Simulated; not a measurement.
# Simulated STM of Cr(100)-p(2x2)-Bi surface alloy, part 2 of 2

What would an STM show on Cr(100)-p(2x2)-Bi surface alloy at several biases?

Plane-wave DFT, PBE, built-in PAW (the session's first sound run).

So far, work function, upper face (eV): step 2 (relaxing the slab) 3.77.

## 3. Band densities for the images (continued)

Band density in the ca plane at fractional y = 0.500, with atoms of Cr and Bi within 0.2 Å of it.

Ten steps, logarithmic in the rise over the least value, from '0' (0.0 Å⁻³) to '9' (1.5 Å⁻³), each cell a mean:
```
01247985211378742124787431100000000000000000
01234553211344432113454221100000000000000000
01123332111222222112222111000000000000000000
01122222111222222211111111100000000000000000
01123332111222222211111111110000000000000000
01234653211245433211111111110000000000000000
01247985211368753211110111210000000000000000
01247996211379853211101111210000000000000000
01236774211356643211110111210000000000000000
01223432111223332211111112110000000000000000
01122222111222222211111111100000000000000000
01122222111222222112221111100000000000000000
01123432111233322112332211000000000000000000
01236774211356642123675321100000000000000000
01247995211379852125897531100000000000000000
```
Columns run along c (16.0 Å, from fractional 0.28 to 0.97 of the cell), rows up along a (5.8 Å). Atoms in or near the plane, at fractional coordinates: Cr at (0.37, 0.00), Cr at (0.37, 0.50), Cr at (0.49, 0.00), Cr at (0.49, 0.50), Cr at (0.61, 0.00), Bi at (0.65, 0.50).

By hand: a state at energy E under a flat barrier decays with κ = 0.512 √(barrier in eV) Å⁻¹. For the window at +0.3 V the mean barrier is 3.76 − (+0.15) = 3.61 eV, so κ = 0.97 Å⁻¹ for states at the zone centre; the fit gives 1.11 Å⁻¹. It is larger, as for states with momentum along the surface, which decay faster.

Over the biases and setpoints the corrugation runs from 0.11 to 0.95 Å.

## 4. A changed input

A run with a changed input: it repeats the earlier run that gave the images with kpoints.mp_grid.grid from [10, 10, 1] to [3, 3, 1]; its output block differs too.

Input file input.yaml:

```yaml
crystal:
  lattice:
    - [5.76, 0.0, 0.0]
    - [0.0, 5.76, 0.0]
    - [0.0, 0.0, 23.204]
  atoms:
    - { symbol: Cr, position: [0.0, 0.0, 0.3663161524], spin: 2.0 }
    - { symbol: Cr, position: [0.0, 0.5, 0.3663161524], spin: 2.0 }
    - { symbol: Cr, position: [0.5, 0.0, 0.3663161524], spin: 2.0 }
    - { symbol: Cr, position: [0.5, 0.5, 0.3663161524], spin: 2.0 }
    - { symbol: Cr, position: [0.25, 0.25, 0.4283744182], spin: -2.0 }
    - { symbol: Cr, position: [0.25, 0.75, 0.4283744182], spin: -2.0 }
    - { symbol: Cr, position: [0.75, 0.25, 0.4283744182], spin: -2.0 }
    - { symbol: Cr, position: [0.75, 0.75, 0.4283744182], spin: -2.0 }
    - { symbol: Cr, position: [0.0, 0.0, 0.4906432641], spin: 2.0 }
    - { symbol: Cr, position: [0.0, 0.5, 0.4901526014], spin: 2.0 }
    - { symbol: Cr, position: [0.5, 0.0, 0.4901526014], spin: 2.0 }
    - { symbol: Cr, position: [0.5, 0.5, 0.491682958], spin: 2.0 }
    - { symbol: Cr, position: [0.2503234832, 0.2503234832, 0.5536121956], spin: -2.0 }
    - { symbol: Cr, position: [0.2503234832, 0.7496765168, 0.5536121956], spin: -2.0 }
    - { symbol: Cr, position: [0.7496765168, 0.2503234832, 0.5536121956], spin: -2.0 }
    - { symbol: Cr, position: [0.7496765168, 0.7496765168, 0.5536121956], spin: -2.0 }
    - { symbol: Cr, position: [0.0, 0.0, 0.6118325454], spin: 2.0 }
    - { symbol: Cr, position: [0.0, 0.5, 0.6113978065], spin: 2.0 }
    - { symbol: Cr, position: [0.5, 0.0, 0.6113978065], spin: 2.0 }
    - { symbol: Bi, position: [0.5, 0.5, 0.6471102766] }
magnetization:
  spin_polarized: true
kpoints:
  mp_grid: { grid: [3, 3, 1] }
hamiltonian:
  xc: pbe
scf:
  occupations: { method: fermi_dirac, width: 0.05 }
  convergence: { dr2_threshold: 1.0e-09 }
  n_extra_bands: 38
efield:
  axis: 3
  dipole_correction: true
  ramp_position: 0.97
  ramp_width: 0.06
output:
  band_densities: [{ e_range: [-1.0, 0] }, { e_range: [0, 1.0] }]
  write_potential: true
  write_density: true
  volumetric_format: npy
```

Run with:

```console
> dft run input.yaml --threads 4 --pin off --max-ram 12288MiB --backend cpu --events-out ev --progress --plain --runs-dir out
```

Wall time 42 s (4 threads of Intel Xeon Platinum 8375C at 2.90GHz (Ice Lake), shared host); peak memory 3.1 GiB; 2.7 min of CPU time.

| quantity | this run | earlier run | difference |
| --- | --- | --- | --- |
| work function, upper face (eV) | 3.753 | 3.758 | -0.0056 |
| dipole along the normal (e·Å) | 0.002115 | -0.007639 | 0.0098 |
| total moment (μB) | 12.41 | 12.32 | 0.091 |
| decay constant at -1 V (Å⁻¹) | 1.097 | 1.101 | -0.0041 |
| corrugation at -1 V, setpoint from 2.5 Å (Å) | 0.5485 | 0.5315 | 0.017 |
| corrugation at -1 V, setpoint from 2.5 Å, polarised tip (Å) | 0.4333 | 0.4162 | 0.017 |
| decay constant at +1 V (Å⁻¹) | 1.001 | 0.9891 | 0.012 |
| corrugation at +1 V, setpoint from 2.5 Å (Å) | 0.5237 | 0.5386 | -0.015 |

What moves beyond 0.01 in its unit (for the dipole 0.5 % and 5e-5 e·Å, for corrugations under 0.1 Å a tenth of their size): dipole along the normal (+0.00975 e·Å), total moment (+0.0907 μB), corrugation at -1 V, setpoint from 2.5 Å, polarised tip (+0.0171 Å), corrugation at -1 V, setpoint from 2.5 Å (+0.017 Å) and corrugation at +1 V, setpoint from 2.5 Å (-0.0149 Å), among others.

The change shows in the results, which are not taken further.

## 5. The same run with other settings: hamiltonian.xc = "lda"

This step: plane-wave DFT, PBE, built-in PAW; Tersoff-Hamann images, but for the change named below.

Another changed input: it repeats the earlier run that gave the images with hamiltonian.xc from pbe to lda; its output block differs too.

Changes to input.yaml since step 4:

```diff
@@ -29,5 +29,5 @@
 kpoints:
-  mp_grid: { grid: [3, 3, 1] }
+  mp_grid: { grid: [10, 10, 1] }
 hamiltonian:
-  xc: pbe
+  xc: lda
 scf:
```

Elapsed: 6.9 min, on 4 threads; peak memory 6.8 GiB.

Numbers from this step:

```
energy at zero smearing        : -75207.8738 eV
total moment                   : 11.93 μB
work function, upper face      : 4.043 eV
work function, lower face      : 4.006 eV
dipole along the normal        : -0.006727 e·Å
decay constant at -1 V         : 1.149 Å⁻¹
decay constant at +1 V         : 1.010 Å⁻¹
step between the vacuum levels : 0.03669 eV
```

Tip height over the top atom over a1 and a2. Constant current at the density 4.884e-04 e/Å^3, sample bias -1 V.

Ten even steps from '0' (2.32 Å) to '9' (2.83 Å):
```
00000011222221100000
00000011222221100000
00000012233322100000
00000112334332110000
00001123455543211000
11111234566654321111
11122346778776432211
22223457889887543222
22233567899987653322
22234568999998654322
22233567899987653322
22223457889887543222
11122346778776432211
11111234566654321111
00001123455543211000
00000112334332110000
00000012233322100000
00000011222221100000
00000011222221100000
00000011222221100000
```
Columns: a1 from 0 to 0.95; rows upwards: a2 from 0 to 0.95.

Tip height over the top atom over a1 and a2. Constant current at the density 5.428e-04 e/Å^3, sample bias -1 V, tip polarisation 0.4 along the up spin.

Ten even steps from '_' (2.35 Å) to '@' (2.76 Å):
```
__________....::----------::....________
____________..::----------::..__________
____________..::----==----::..__________
__________....::--======--::....________
....____....::--==++++++==--::....____..
..........::--==++******++==--::........
::::::::::--==**####%%####**==--::::::::
----------==++##%%%%@@%%%%##++==--------
--------==++**##%%@@@@@@%%##**++==------
------====++**%%@@@@@@@@@@%%**++====----
--------==++**##%%@@@@@@%%##**++==------
----------==++##%%%%@@%%%%##++==--------
::::::::::--==**####%%####**==--::::::::
..........::--==++******++==--::........
....____....::--==++++++==--::....____..
__________....::--======--::....________
____________..::----==----::..__________
____________..::----------::..__________
__________....::----------::....________
__________....::----------::....________
```
Columns: a1 from 0 to 0.95; rows upwards: a2 from 0 to 0.95.

Tip height over the top atom over a1 and a2. Constant current at the density 1.115e-03 e/Å^3, sample bias +1 V.

Values in Å, 12 rows by 16 columns, each cell a mean:
```
2.50 2.49 2.48 2.46 2.45 2.46 2.48 2.50 2.50 2.50 2.48 2.46 2.45 2.46 2.48 2.49
2.48 2.47 2.45 2.43 2.42 2.43 2.45 2.47 2.48 2.47 2.45 2.42 2.42 2.43 2.45 2.47
2.47 2.45 2.43 2.40 2.39 2.41 2.45 2.49 2.50 2.48 2.44 2.41 2.39 2.40 2.43 2.46
2.48 2.46 2.44 2.41 2.42 2.47 2.53 2.58 2.60 2.57 2.52 2.46 2.41 2.42 2.44 2.47
2.50 2.49 2.47 2.45 2.48 2.55 2.62 2.68 2.69 2.67 2.61 2.54 2.47 2.45 2.47 2.49
2.51 2.50 2.49 2.48 2.52 2.59 2.67 2.73 2.75 2.72 2.66 2.58 2.50 2.48 2.49 2.51
2.51 2.50 2.48 2.47 2.50 2.57 2.65 2.70 2.72 2.70 2.64 2.56 2.49 2.47 2.48 2.50
2.48 2.47 2.45 2.43 2.44 2.50 2.57 2.62 2.64 2.61 2.56 2.49 2.43 2.43 2.45 2.48
2.47 2.45 2.43 2.40 2.40 2.43 2.48 2.52 2.53 2.51 2.47 2.42 2.39 2.40 2.43 2.46
2.47 2.46 2.44 2.41 2.40 2.42 2.44 2.47 2.48 2.47 2.44 2.41 2.40 2.42 2.44 2.46
2.49 2.48 2.47 2.45 2.44 2.45 2.47 2.49 2.50 2.49 2.47 2.45 2.44 2.45 2.47 2.49
2.51 2.50 2.48 2.47 2.46 2.47 2.49 2.51 2.51 2.51 2.49 2.47 2.46 2.47 2.49 2.50
```
Columns: a1 from 0 to 0.95; rows upwards: a2 from 0 to 0.95.

Tip height over the top atom over a1 and a2. Constant current at the density 1.015e-03 e/Å^3, sample bias +1 V, tip polarisation 0.4 along the up spin.

Ten even steps from '_' (2.33 Å) to '@' (2.85 Å):
```
----::::........::::::::::........::::--
::::::..........::::::::::..........::::
::::....______....::::::....______....::
::....________....::::::....________....
......________..::------::..________....
......______..--==++++++==--..______....
::..........--==**######**==--..........
::::::....::==**##%%%%%%##**==::....::::
::::::::::--++##%%@@@@@@%%##++--::::::::
::::::::::--++##%%@@@@@@%%##++--::::::::
::::::::::--++##%%@@@@@@%%##++--::::::::
::::::....::==**##%%%%%%##**==::....::::
::..........--==**######**==--..........
......______..--==++++++==--..______....
......________..::------::..________....
::....________....::::::....________....
::::....______....::::::....______....::
::::::..........::::::::::..........::::
----::::........::::::::::........::::--
----::::::....::::::::::::::....::::::--
```
Columns: a1 from 0 to 0.95; rows upwards: a2 from 0 to 0.95.

Site moment by atom:

| atom | site moment (μB) |
| --- | --- |
| Cr1 | 2.33 |
| Cr2 | 2.37 |
| Cr3 | 2.37 |
| Cr4 | 2.35 |
| Cr5 | -1.20 |
| Cr6 | -1.20 |
| Cr7 | -1.20 |
| Cr8 | -1.20 |
| Cr9 | 0.81 |
| Cr10 | 0.95 |
| Cr11 | 0.95 |
| Cr12 | 0.92 |
| Cr13 | -1.10 |
| Cr14 | -1.10 |
| Cr15 | -1.10 |
| Cr16 | -1.10 |
| Cr17 | 2.23 |
| Cr18 | 1.90 |
| Cr19 | 1.90 |
| Bi20 | -0.01 |

| quantity | this run | earlier run | difference |
| --- | --- | --- | --- |
| work function, upper face (eV) | 4.043 | 3.758 | 0.28 |
| work function, lower face (eV) | 4.006 | 3.716 | 0.29 |
| dipole along the normal (e·Å) | -0.006727 | -0.007639 | 9.1e-4 |
| total moment (μB) | 11.93 | 12.32 | -0.39 |
| decay constant at -1 V (Å⁻¹) | 1.149 | 1.101 | 0.048 |
| corrugation at -1 V, setpoint from 2.5 Å (Å) | 0.5075 | 0.5315 | -0.024 |
| corrugation at -1 V, setpoint from 2.5 Å, polarised tip (Å) | 0.4099 | 0.4162 | -0.0063 |
| decay constant at +1 V (Å⁻¹) | 1.010 | 0.9891 | 0.021 |
| corrugation at +1 V, setpoint from 2.5 Å (Å) | 0.3695 | 0.5386 | -0.17 |

What moves beyond 0.01 in its unit (for the dipole 0.5 % and 5e-5 e·Å, for corrugations under 0.1 Å a tenth of their size): work function, lower face (+0.29 eV), work function, upper face (+0.285 eV), total moment (-0.386 μB), dipole along the normal (+0.000912 e·Å) and corrugation at +1 V, setpoint from 2.5 Å (-0.169 Å), among others.

## 6. Summary of results

```json
{
  "work function": "3.76 eV",
  "filled states, sample bias -0.3 V, setpoint the mean density at 2.5 Å": "corrugation 0.37 Å, highest over Bi",
  "filled states, sample bias -0.3 V, setpoint the mean density at 4 Å": "corrugation 0.11 Å, highest over Bi",
  "filled states, sample bias -1 V, setpoint the mean density at 2.5 Å": "corrugation 0.53 Å, highest over Bi",
  "filled states, sample bias -1 V, setpoint the mean density at 4 Å": "corrugation 0.25 Å, highest over Bi",
  "filled states, sample bias -2 V, setpoint the mean density at 2.5 Å": "corrugation 0.62 Å, highest over Bi",
  "filled states, sample bias -2 V, setpoint the mean density at 4 Å": "corrugation 0.32 Å, highest over Bi",
  "empty states, sample bias +0.3 V, setpoint the mean density at 2.5 Å": "corrugation 0.95 Å, highest over Bi",
  "empty states, sample bias +0.3 V, setpoint the mean density at 4 Å": "corrugation 0.72 Å, highest over Bi",
  "empty states, sample bias +1 V, setpoint the mean density at 2.5 Å": "corrugation 0.54 Å, highest over Bi",
  "empty states, sample bias +1 V, setpoint the mean density at 4 Å": "corrugation 0.32 Å, highest over Bi",
  "empty states, sample bias +2 V, setpoint the mean density at 2.5 Å": "corrugation 0.54 Å, highest over Bi",
  "empty states, sample bias +2 V, setpoint the mean density at 4 Å": "corrugation 0.41 Å, highest over Bi"
}
```

What this shows: The bright spots lie over Bi in the filled states and over Bi in the empty states, with corrugations from 0.11 to 0.95 Å. Between 3 and 5 Å the density falls as exp(−2κz) with κ from 0.83 to 1.13 Å⁻¹, so the current drops by a factor of 5.3 to 9.6 per ångström. A spin-polarised tip changes the corrugation; over all biases run the largest change is from 0.54 to 0.67 Å. The Tersoff-Hamann model takes an s-wave tip and leaves out forces between tip and sample. Images nearer than 3 Å are at the edge of what it can describe. The in-plane cell was held at the value typed in, not relaxed. The magnetic order is the one reached from the typed start; other orders were not compared. Spin-orbit coupling is left out, which matters for the bands of elements this heavy.

[Logs are printed without paths, hosts, clocks, repeated set-up lines and the standing remarks that a program may print on its own settings, such as how far it seeks lower states.]

[Hosts, paths, dates, database ids (printed as entryN), source tags and the programs' standing remarks are cut or masked in the printed files.]
